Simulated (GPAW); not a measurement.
```xyz
16
Lattice="6.224 0.000 0.000 0.000 5.390 0.000 0.000 0.000 4.982" Properties=species:S:1:pos:R:3 pbc="T T T" subject="Core-hole calculation of the N K edge in wurtzite (GaN)₁₋ₓ(AlN)ₓ at x = 1" method="X-ray absorption from dipole matrix elements to empty bands, plane-wave PAW revPBE (and 2 further levels or steps)" program="GPAW 26.7.0" settings_of_one_run="absorber element N, edge K, core hole XCH, cutoff 500 eV, 3×3×3 k-mesh, smearing width 0.04 eV, charge keyword -1 e, hole distance 4.982 Å, k mesh spectrum 4×4×5, empty bands 87, core width tabulated 0.1163 eV" cost="4 runs, 2.3 min in all on 4 MPI ranks of Intel Xeon Platinum 8488C (Sapphire Rapids), shared host (the runs of this entry)" notes="The holes are only 5.0 Å apart, so the shape is probably not converged with cell size; no larger cell was run here. The mesh is coarse (0.29 Å⁻¹ between points), so small maxima may be mesh ripples." absorber_and_edge="N K, atom 2 of the ground-state input (counted from 1)" surroundings="3 Al at 1.89 Å and 1 Al at 1.90 Å (tetrahedral)" highest_intensity_below_16_ev="5.1 eV above the zero, height 2.24" photon_energy_of_the_zero_with_the_added_terms="399.8 eV (raw 407.6 eV; uncertain by a few eV)"
Al    0.000    5.390    0.005
N     0.000    1.796    0.592
Al    0.000    1.797    2.496
N     0.000    0.000    3.084
Al    1.556    2.695    0.005
N     1.556    4.491    0.592
Al    1.556    4.492    2.496
N     1.556    2.695    3.084
Al    3.112    5.390    0.005
N     3.112    1.796    0.592
Al    3.112    1.797    2.496
N     3.112    0.000    3.084
Al    4.668    2.695    0.005
N     4.668    4.491    0.592
Al    4.668    4.492    2.496
N     4.668    2.695    3.084
```

[Logs are printed without paths, hosts, clocks, repeated set-up lines and the standing remarks that a program may print on its own settings, such as how far it seeks lower states.]

[Hosts, paths, dates, database ids (printed as entryN), source tags and the programs' standing remarks are cut or masked in the printed files.]

[Lists of maxima count a maximum above −3 eV only where it reaches 4 % of the highest in the window and stands out from its surroundings by 2 % of it (1.5 % where it reaches 55 %); shoulders and weaker maxima are passed over, and of the rest the first, up to two pre-edge ones and the few strongest are named.]
